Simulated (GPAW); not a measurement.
**CN in line between two Ru chains: relaxation, then transmission at several levels**

Aim: the conductance of CN in line between two Ru chains after relaxation, and whether geometry, basis or functional moves it most.

Program: GPAW 26.7.0. Level of theory: GPAW LCAO, PAW setups; relaxation of the junction within the symmetry of its start, lead ends held, in the first sound run; inputs show where later runs differ. Results are calculated unless marked as measured.

This is a report of a sequence of runs, with most program output left out.

## 1. The starting structure

The cell holds 18 atoms: 16 Ru, 1 C and 1 N. Cell: a = 9.000 Å, b = 9.000 Å, c = 38.373 Å, α = 90.0°, β = 90.0°, γ = 90.0°. Regions: left lead, 8 atoms (8 Ru); channel, 2 atoms (1 C and 1 N); right lead, 8 atoms (8 Ru). Vacuum lies along a and b. The structure is stacked along c, and the current runs across the ab planes.

## 2. Relaxing the atoms

Transmission follows bond lengths closely, so the atoms between the held lead ends are relaxed first, within whatever symmetry the start has.

run.py reads:

```python
import json
from ase import Atoms
from ase.constraints import FixAtoms
from ase.optimize import BFGS
from gpaw import GPAW, FermiDirac

device = Atoms(
    ['Ru', 'Ru', 'Ru', 'Ru', 'Ru', 'Ru', 'Ru', 'Ru', 'C', 'N', 'Ru', 'Ru', 'Ru', 'Ru', 'Ru', 'Ru', 'Ru', 'Ru'],
    positions=[
        [4.50000, 4.50000, 1.12500],
        [4.50000, 4.50000, 3.37500],
        [4.50000, 4.50000, 5.62500],
        [4.50000, 4.50000, 7.87500],
        [4.50000, 4.50000, 10.12500],
        [4.50000, 4.50000, 12.37500],
        [4.50000, 4.50000, 14.62500],
        [4.50000, 4.50000, 16.87500],
        [4.50000, 4.50000, 18.60850],
        [4.50000, 4.50000, 19.78850],
        [4.50000, 4.50000, 21.49790],
        [4.50000, 4.50000, 23.74790],
        [4.50000, 4.50000, 25.99790],
        [4.50000, 4.50000, 28.24790],
        [4.50000, 4.50000, 30.49790],
        [4.50000, 4.50000, 32.74790],
        [4.50000, 4.50000, 34.99790],
        [4.50000, 4.50000, 37.24790]],
    cell=[[9.0, 0.0, 0.0], [0.0, 9.0, 0.0], [0.0, 0.0, 38.3729]],
    pbc=True)

device.set_constraint(FixAtoms([0, 1, 2, 3, 4, 5, 6, 11, 12, 13, 14, 15, 16, 17]))
device.calc = GPAW(mode='lcao', basis='dzp', xc='PBE', h=0.18,
                   kpts={'size': (1, 1, 2), 'gamma': True},
                   symmetry={'tolerance': 1e-3, 'extra_ids': [1, 1, 1, 1, 1, 1, 1, 0, 0, 0, 0, 1, 1, 1, 1, 1, 1, 1]},
                   occupations=FermiDirac(0.1), maxiter=250,
                   mixer=dict(beta=0.1, nmaxold=8, weight=100.0),
                   convergence=dict(density=0.0001), txt='relax.txt')
path = []
opt = BFGS(device, maxstep=0.15)
opt.attach(lambda: path.append((device.get_potential_energy(), device.positions.tolist(), device.get_forces().tolist())))
relaxed = bool(opt.run(fmax=0.05, steps=50))
json.dump(dict(relaxed=relaxed, path=path, positions=device.positions.tolist(), moments=device.get_magnetic_moments().tolist(),
               forces=device.get_forces(apply_constraint=False).tolist()), open('result.json', 'w'))
```

Command:

```console
$ OMP_NUM_THREADS=1 OPENBLAS_NUM_THREADS=1 python run.py
```

Elapsed: 26 min, on 1 thread of Arm Neoverse V1, shared host; peak memory 2 GiB.

Step by step:

| step | energy less that of the first step (eV) | largest force (eV/Å) |
| --- | --- | --- |
| 1 | 0.0000 | 7.0043 |
| 2 | -0.7876 | 2.8517 |
| 3 | -0.9847 | 1.4948 |
| 4 | -0.9826 | 1.5282 |
| 5 | -0.9964 | 0.1042 |
| 6 | -0.9967 | 0.0406 |

The atoms that moved most (Å):

```csv
atom,dx,dy,dz,length
Ru11,0.000,0.000,0.168,0.168
Ru8,0.000,0.000,-0.147,0.147
C9,0.000,0.000,-0.011,0.011
N10,0.000,0.000,0.006,0.006
```

The relaxation lowered the energy of the cell by 0.997 eV (energies extrapolated to zero smearing; the optimiser's log prints free energies). The largest force left on a free atom is 0.041 eV/Å.

## 3. GPAW, dzp

Localised orbitals split the wire into layers that couple to their neighbours alone, which is what the Green's function method needs; double zeta with polarisation is the usual level for numbers.

This step: GPAW LCAO, PAW setups; Landauer transmission from Green's functions with principal layers (ASE), zero bias (GPAW 26.7.0).

run.py reads:

```python
import json
import numpy as np
from ase import Atoms
from ase.transport.calculators import TransportCalculator
from gpaw import GPAW, FermiDirac
from gpaw.lcao.tools import get_lcao_hamiltonian
from scipy.linalg import eigh

# The junction with lead layers at both ends, along the third cell vector
device = Atoms(
    ['Ru', 'Ru', 'Ru', 'Ru', 'Ru', 'Ru', 'Ru', 'Ru', 'C', 'N', 'Ru', 'Ru', 'Ru', 'Ru', 'Ru', 'Ru', 'Ru', 'Ru'],
    positions=[
        [4.50000, 4.50000, 1.12500],
        [4.50000, 4.50000, 3.37500],
        [4.50000, 4.50000, 5.62500],
        [4.50000, 4.50000, 7.87500],
        [4.50000, 4.50000, 10.12500],
        [4.50000, 4.50000, 12.37500],
        [4.50000, 4.50000, 14.62500],
        [4.50000, 4.50000, 16.72795],
        [4.50000, 4.50000, 18.59729],
        [4.50000, 4.50000, 19.79415],
        [4.50000, 4.50000, 21.66600],
        [4.50000, 4.50000, 23.74790],
        [4.50000, 4.50000, 25.99790],
        [4.50000, 4.50000, 28.24790],
        [4.50000, 4.50000, 30.49790],
        [4.50000, 4.50000, 32.74790],
        [4.50000, 4.50000, 34.99790],
        [4.50000, 4.50000, 37.24790]],
    cell=[[9.0, 0.0, 0.0], [0.0, 9.0, 0.0], [0.0, 0.0, 38.3729]],
    pbc=True)

# One principal layer of the lead: the first 5 atoms of the device
lead = Atoms(
    ['Ru', 'Ru', 'Ru', 'Ru', 'Ru'],
    positions=[
        [4.50000, 4.50000, 1.12500],
        [4.50000, 4.50000, 3.37500],
        [4.50000, 4.50000, 5.62500],
        [4.50000, 4.50000, 7.87500],
        [4.50000, 4.50000, 10.12500]],
    cell=[[9.0, 0.0, 0.0], [0.0, 9.0, 0.0], [0.0, 0.0, 11.25]],
    pbc=True)

settings = dict(mode='lcao', basis='dzp', xc='PBE', h=0.18,
                occupations=FermiDirac(0.1), maxiter=250,
                mixer=dict(beta=0.1, nmaxold=8, weight=100.0),
                convergence=dict(density=0.0001))
energies = np.arange(-2, 2 + 1e-9, 0.025)
eta = 0.0001
n1, n2 = 1, 1
# k and -k transmit alike, so half of the mesh across the current serves
mesh = [(i, j) for i in range(n1) for j in range(n2) if (i, j) <= (-i % n1, -j % n2)]
weights = np.array([1 if (i, j) == (-i % n1, -j % n2) else 2 for i, j in mesh]) / (n1 * n2)


def ground_state(atoms, size, txt):
    atoms.calc = GPAW(kpts={'size': size, 'gamma': True}, symmetry={'tolerance': 1e-3}, txt=txt, **settings)
    atoms.get_potential_energy()
    return atoms.calc.get_fermi_level()


def blocks(atoms, fermi, points, nz, cells):
    """H - E_F S and S between cell 0 and the cells above it, at each point across the current."""
    kz = np.arange(nz) / nz
    calc = atoms.calc.fixed_density(kpts=[(*k, z) for k in points for z in kz], symmetry='off', txt=None)
    H, S = get_lcao_hamiltonian(calc)
    H = (H - fermi * S).reshape(len(H), len(points), nz, *S.shape[1:])
    S = S.reshape(H.shape[1:])
    phases = [np.exp(-2j * np.pi * kz * R) / nz for R in cells]
    return [(np.einsum('skzij,z->ksij', H, p), np.einsum('kzij,z->kij', S, p)) for p in phases]


def pair(a, b):
    return np.block([[a, b], [b.T.conj(), a]])


def count_channels(h, s, cells, nk=240):
    """Half the number of times that the lead's bands cross each energy, unfolded to its shortest repeat."""
    b = len(h) // cells
    bands = []
    for k in (np.arange(nk + 1) + 0.5) / nk:
        hk, sk = h[:b, :b].copy(), s[:b, :b].copy()
        for R in range(1, cells):
            phase, block = np.exp(2j * np.pi * k * R), slice(R * b, (R + 1) * b)
            hk += h[:b, block] * phase + (h[:b, block] * phase).T.conj()
            sk += s[:b, block] * phase + (s[:b, block] * phase).T.conj()
        w, u = eigh(sk)
        x = u[:, w > 1e-5] / w[w > 1e-5]**0.5  # drop near-dependent combinations
        bands.append(np.r_[eigh(x.T.conj() @ hk @ x, eigvals_only=True), [1e9] * (w <= 1e-5).sum()])
    below = np.array(bands)[:, :, None] < energies
    return (below[1:] != below[:-1]).sum((0, 1)) / 2


fermi_lead = ground_state(lead, (1, 1, 10), 'lead.txt')
fermi_device = ground_state(device, (1, 1, 2), 'device.txt')
T, channels, eigen, tail, misfit, shifts = [], [], [], 0.0, 0.0, []
for first in range(0, len(mesh), 342):
    points = [(i / n1, j / n2) for i, j in mesh[first:first + 342]]
    (H0k, S0k), (H1k, S1k), (H2k, _) = blocks(lead, fermi_lead, points, 5, range(3))
    [(Hk, Sk)] = blocks(device, fermi_device, points, 2, [0])
    tail = max(tail, abs(H2k).max())
    for H0, S0, H1, S1, H, S in zip(H0k, S0k, H1k, S1k, Hk, Sk):
        n = len(S0)
        # Shift the lead onto the potential of the device's first layer
        shift = ((H[:, 0, 0] - H0[:, 0, 0]) / S0[0, 0]).real.mean()
        shifts.append(shift)
        misfit = max(misfit, abs(H[:, :n, :n] - H0 - shift * S0).max())
        Tk, Ck, Ek = [], [], []
        for s in range(len(H)):
            t = s % len(H0)  # a lead without moments serves both spins
            h1, s1 = pair(H0[t] + shift * S0, H1[t] + shift * S1), pair(S0, S1)
            leads = dict(h1=h1, s1=s1, energies=energies, eta=eta, eta1=eta, eta2=eta)
            calc = TransportCalculator(h=H[s], s=S, eigenchannels=3, **leads)
            Tk.append(calc.get_transmission())
            Ek.append(np.sort(calc.eigenchannels_ne, axis=0)[::-1])
            Ck.append(count_channels(h1, s1, 10))
        T.append(Tk)
        channels.append(Ck)
        eigen.append(Ek)
T, channels = np.array(T), np.array(channels)
mean, open_channels = np.einsum('kse,k->se', T, weights), np.einsum('kse,k->se', channels, weights)

print(f'basis functions: device {len(S)}, principal layer {n}')
print(f'Fermi level: lead {fermi_lead:.4f} eV, device {fermi_device:.4f} eV; lead shifted by {np.mean(shifts):.4f} eV')
print(f'largest coupling past the next layer {tail:.2e} eV, largest misfit of the first layer {misfit:.3f} eV')
print('  E-E_F (eV)   ' + 'T (one spin)  channels')
for e, t, c in zip(energies, mean.T, open_channels.T):
    print(f'{e:10.3f}  ', *[f'{x:11.4e}' for x in t], *[f'{x:9.4f}' for x in c])

kT = 8.617333e-5 * 300
fine = np.linspace(energies[0], energies[-1], 4001)
both = np.exp(np.interp(fine, energies, np.log(np.maximum(mean.sum(0) * 2 / len(mean), 1e-30))))
fermi = lambda mu: 1 / (1 + np.exp(np.clip((fine - mu) / kT, -200, 200)))
slope = fermi(0) * (1 - fermi(0)) / kT
G = np.trapezoid(both * slope, fine) / 2
seebeck = -np.trapezoid(both * slope * fine, fine) / (2 * G * 300) * 1e6
print(f'conductance at 300 K: {G:.5g} G0 a cell; thermopower {seebeck:.4g} uV/K')
bias = [0.1, 0.2, 0.5, 1.0, 1.5, 2.0]
current = [38.74 * np.trapezoid(both * (fermi(V / 2) - fermi(-V / 2)), fine) for V in bias]
for V, I in zip(bias, current):
    print(f'current from the zero-bias T(E) at {V} V: {I:.5g} uA')
zero = abs(energies).argmin()
json.dump(dict(energies=energies.tolist(), T=mean.tolist(), channels=open_channels.tolist(), G=G, seebeck=seebeck,
               bias=bias, current=current, tail=tail, misfit=misfit, shift=np.mean(shifts), n_device=len(S), n_lead=n,
               fermi=[fermi_lead, fermi_device], energy=device.get_potential_energy(),
               moments=device.get_magnetic_moments().tolist(), mesh=mesh, weights=weights.tolist(),
               T_k=T[:, :, zero].tolist(), eigen=np.array(eigen[0]).tolist()), open('result.json', 'w'))
```

Wall time 9.2 min (1 thread); peak memory 2.2 GiB.

Numbers from this step:

- conductance: 1.431 G₀
- thermopower: -2.209 μV/K
- largest coupling past the next principal layer: 2.00e-5 eV
- largest misfit of the first principal layer: 0.04973 eV
- shift that aligns the lead: 0.004163 eV
- basis functions of the junction: 490
- basis functions of a principal layer: 145
- transmission at the Fermi level (one spin): 1.432

One spin. The transmission, zone mean by energy, zero at the Fermi level:

```csv
energy (eV),"transmission, zone mean"
-2.000,0.474
-1.800,0.501
-1.600,0.548
-1.400,0.602
-1.200,0.672
-1.000,0.787
-0.800,0.903
-0.600,1.04
-0.400,1.19
-0.200,1.33
0.000,1.43
0.200,1.50
0.400,1.54
0.600,1.58
0.800,1.62
1.000,1.67
1.200,1.70
1.325,1.71
1.400,1.71
1.600,1.68
1.800,1.58
2.000,1.33
```

Not self-consistent under bias; the bias window is split evenly. Table of current through one cell, from the zero-bias transmission by bias:

```csv
bias (V),"current through one cell, from the zero-bias transmission (μA)"
0.100,11.1
0.200,22.1
0.500,55.0
1.000,108
1.500,159
2.000,207
```

The transmission of the three most open eigenchannels by energy, zero at the Fermi level:

| energy (eV) | channel 1 = channel 2 | channel 3 |
| --- | --- | --- |
| -2.000 | 0.185 | 0.105 |
| -1.900 | 0.194 | 0.0971 |
| -1.800 | 0.206 | 0.0888 |
| -1.700 | 0.221 | 0.0798 |
| -1.600 | 0.239 | 0.0698 |
| -1.500 | 0.259 | 0.0579 |
| -1.400 | 0.280 | 0.0423 |
| -1.300 | 0.302 | 0.0178 |
| -1.200 | 0.326 | 0.0200 |
| -1.100 | 0.350 | 0.0307 |
| -1.000 | 0.376 | 0.0352 |
| -0.900 | 0.399 | 0.0379 |
| -0.800 | 0.431 | 0.0404 |
| -0.700 | 0.462 | 0.0432 |
| -0.600 | 0.496 | 0.0466 |
| -0.500 | 0.531 | 0.0502 |
| -0.400 | 0.566 | 0.0539 |
| -0.300 | 0.600 | 0.0574 |
| -0.200 | 0.632 | 0.0602 |
| -0.100 | 0.660 | 0.0623 |
| 0.000 | 0.684 | 0.0634 |
| 0.100 | 0.703 | 0.0637 |
| 0.200 | 0.717 | 0.0634 |
| 0.300 | 0.729 | 0.0627 |
| 0.400 | 0.739 | 0.0618 |
| 0.500 | 0.748 | 0.0610 |
| 0.600 | 0.758 | 0.0602 |
| 0.700 | 0.769 | 0.0595 |
| 0.800 | 0.781 | 0.0588 |
| 0.900 | 0.793 | 0.0580 |
| 1.000 | 0.804 | 0.0574 |
| 1.100 | 0.813 | 0.0570 |
| 1.200 | 0.819 | 0.0571 |
| 1.300 | 0.822 | 0.0576 |
| 1.400 | 0.821 | 0.0583 |
| 1.500 | 0.816 | 0.0586 |
| 1.600 | 0.807 | 0.0590 |
| 1.700 | 0.792 | 0.0478 |
| 1.800 | 0.770 | 0.0423 |
| 1.900 | 0.730 | 0.0397 |
| 2.000 | 0.647 | 0.0383 |

Couplings past the next layer reach 2.0e-5 eV, small enough to drop; the matrix elements of the cell's first layer differ from the bulk lead's by up to 0.050 eV. That layer keeps its own values in the calculation, and only beyond it is the lead taken as perfect. The Fermi levels of lead and junction count from different zeros of potential, one for each periodic cell; with both set to zero, the small remaining shift is what aligns them. By hand: G = 1.431 × 77.48 μS = 111 μS, a resistance of 9.02 kΩ; at 0.1 V a linear junction would pass 11.1 μA, and the integral over the bias window gives 11.1 μA. Mott's formula, S = -(π²/3)(k_B²T/e) d ln T/dE, has the prefactor 7.33 μV/K·eV at 300 K; T = 1.421 at -0.025 eV and 1.443 at 0.025 eV give a slope of 0.300 per eV and S = -2.20 μV/K, beside -2.21 μV/K from the thermal integral, which interpolates the same grid.

## 4. Single-zeta polarised basis

The second zeta is dropped, the polarisation orbitals stay.

run.py: that of step 3 with these lines changed.

```diff
@@ -45,3 +45,3 @@
 
-settings = dict(mode='lcao', basis='dzp', xc='PBE', h=0.18,
+settings = dict(mode='lcao', basis='szp(dzp)', xc='PBE', h=0.18,
                 occupations=FermiDirac(0.1), maxiter=250,
```

Wall time 5 min (1 thread); peak memory 2.1 GiB.

This step gave:

```
conductance                                    : 1.435 G₀
thermopower                                    : -1.891 μV/K
largest coupling past the next principal layer : 2.01e-5 eV
largest misfit of the first principal layer    : 0.05623 eV
shift that aligns the lead                     : 0.008801 eV
basis functions of the junction                : 274
basis functions of a principal layer           : 80
transmission at the Fermi level (one spin)     : 1.437
```

One spin. Table of transmission, zone mean by energy, zero at the Fermi level:

energy (eV), transmission, zone mean and a bar from the least value:
```
   -2.000       0.45 
   -1.800       0.49 #
   -1.600       0.54 ##
   -1.400       0.61 ####
   -1.200       0.68 ######
   -1.000       0.79 #########
   -0.800       0.92 ############
   -0.600       1.06 ################
   -0.400       1.21 ####################
   -0.200       1.34 #######################
    0.000       1.44 ##########################
    0.200       1.49 ###########################
    0.400       1.53 ############################
    0.600       1.56 #############################
    0.800       1.58 #############################
    1.000       1.61 ##############################
    1.150       1.61 ##############################
    1.200       1.61 ##############################
    1.400       1.59 #############################
    1.600       1.52 ############################
    1.800       1.33 #######################
    2.000       0.77 ########
```

Not self-consistent under bias; the bias window is split evenly. The current through one cell, from the zero-bias transmission by bias:

```csv
bias (V),"current through one cell, from the zero-bias transmission (μA)"
0.100,11.1
0.200,22.2
0.500,55.2
1.000,109
1.500,159
2.000,207
```

Table of transmission of the three most open eigenchannels by energy, zero at the Fermi level:

```csv
energy (eV),channel 1 = channel 2,channel 3
-2.000,0.175,0.102
-1.800,0.200,0.0879
-1.600,0.235,0.0733
-1.400,0.279,0.0560
-1.200,0.326,0.0268
-1.000,0.380,0.0288
-0.800,0.441,0.0373
-0.600,0.510,0.0433
-0.400,0.580,0.0520
-0.200,0.641,0.0607
0.000,0.685,0.0662
0.200,0.713,0.0671
0.400,0.731,0.0652
0.600,0.747,0.0631
0.800,0.761,0.0615
1.000,0.772,0.0603
1.200,0.774,0.0599
1.400,0.762,0.0611
1.600,0.729,0.0649
1.800,0.647,0.0389
2.000,0.367,0.0354
```

The conductance, 1.44 G₀, lies 0.3 % above that of the dzp run.

## 5. Minimal basis

One function for each valence shell of the setup, as for a first survey of a large system.

run.py: that of step 4 with these lines changed.

```diff
@@ -45,3 +45,3 @@
 
-settings = dict(mode='lcao', basis='szp(dzp)', xc='PBE', h=0.18,
+settings = dict(mode='lcao', basis='sz(dzp)', xc='PBE', h=0.18,
                 occupations=FermiDirac(0.1), maxiter=250,
```

Run time: 4.3 min. Hardware: 1 thread; peak memory 2 GiB.

This step gave:

```
conductance                                    : 1.460 G₀
thermopower                                    : -1.915 μV/K
largest coupling past the next principal layer : 2.00e-5 eV
largest misfit of the first principal layer    : 0.04835 eV
shift that aligns the lead                     : 0.006820 eV
basis functions of the junction                : 216
basis functions of a principal layer           : 65
transmission at the Fermi level (one spin)     : 1.461
```

One spin. Table of transmission, zone mean by energy, zero at the Fermi level:

energy (eV), transmission, zone mean and a bar from the least value:
```
   -2.000       0.42 
   -1.900       0.44 
   -1.800       0.46 #
   -1.700       0.49 ##
   -1.600       0.52 ##
   -1.500       0.56 ###
   -1.400       0.59 ####
   -1.300       0.63 #####
   -1.200       0.66 ######
   -1.100       0.72 #######
   -1.000       0.78 #########
   -0.900       0.85 ##########
   -0.800       0.92 ############
   -0.700       0.99 ##############
   -0.600       1.07 ################
   -0.500       1.15 ##################
   -0.400       1.23 ####################
   -0.300       1.30 #####################
   -0.200       1.36 #######################
   -0.100       1.42 ########################
    0.000       1.46 #########################
    0.100       1.49 ##########################
    0.200       1.52 ###########################
    0.300       1.54 ###########################
    0.400       1.56 ############################
    0.500       1.57 ############################
    0.600       1.59 ############################
    0.700       1.60 #############################
    0.800       1.62 #############################
    0.900       1.63 ##############################
    1.000       1.64 ##############################
    1.100       1.65 ##############################
    1.175       1.65 ##############################
    1.200       1.65 ##############################
    1.300       1.64 ##############################
    1.400       1.63 #############################
    1.500       1.61 #############################
    1.600       1.55 ############################
    1.700       1.47 #########################
    1.800       1.35 #######################
    1.900       1.12 #################
    2.000       0.60 #####
```

The conductance, 1.46 G₀, lies 2.0 % above that of the dzp run.

(Continued in part 2 of 2.)

[Logs are printed without paths, hosts, clocks, repeated set-up lines and the standing remarks that a program may print on its own settings, such as how far it seeks lower states.]

[Hosts, paths, dates, database ids (printed as entryN), source tags and the programs' standing remarks are cut or masked in the printed files.]
